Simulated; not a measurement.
# A thicker film of Li2Se (111) from two thinner ones

In a field along its normal an insulating film takes a dipole p. Written as a length, p/(ε₀AE), it should grow by 1 − 1/ε for each ångström added.

Set-up. Plane waves with PAW datasets (the program's set soft_2), PBEsol; antifluorite films relaxed at a bulk in-plane lattice constant near the measured one, then held in weak fields of both signs with a dipole correction (A is the cell's area, E the outer field).

| run | distance between the outer atoms (Å) | p/(ε₀AE) (Å) |
| --- | --- | --- |
| 2 units | 4.749 | 5.877 |
| 3 units | 8.172 | 8.528 |
| 5 units | 15.009 | ? |

**Question.** What value belongs in the row marked “?”, and how far can the other rows tell?

Two rows fix a line: slope = (8.528 − 5.877) / (8.172 − 4.749) = 0.7745, intercept 2.1988. That slope means ε = 1/(1 − 0.7745) = 4.43. At 15.009 it gives 0.7745 × 15.009 + 2.1988 = 13.823 Å, beyond the rows fitted. Rounding of the rows alone allows about ±0.004 Å there; two rows can't show whether the line holds.

The run itself gives 13.811 Å: a miss of −0.012 Å, or 0.1 % of the value. The length is met to within 1 %, though ε is more sensitive than the length: the two thickest films give ε = 4.40.

Caveats: This is the electronic response alone. A unit is one step of the cut along the normal (a plane, a pair of planes or a cell), and the layers relax along it, away from their bulk spacing where the functional's lattice constant differs from the one held.

Wall times in the study that this comes from, which may hold more runs than are used here (PBEsol, Li2Se, k-mesh 6×6×1, cutoff 420 eV), all on 4 threads of Arm Neoverse V2, shared host:

| run | atoms | runs | wall time |
| --- | --- | --- | --- |
| relaxation of atoms | 6 | 3 | 4.5 to 13 s each |
| SCF | 6 | 2 | 2.5 s each |
| relaxation of atoms | 9 | 3 | 7.3 to 23 s each |
| SCF | 9 | 2 | 4 to 4.3 s each |
| relaxation of atoms and DOS | 15 | 1 | 46 s |
| SCF | 15 | 2 | 9.3 to 9.6 s each |
| relaxation of atoms | 15 | 2 | 17 s each |
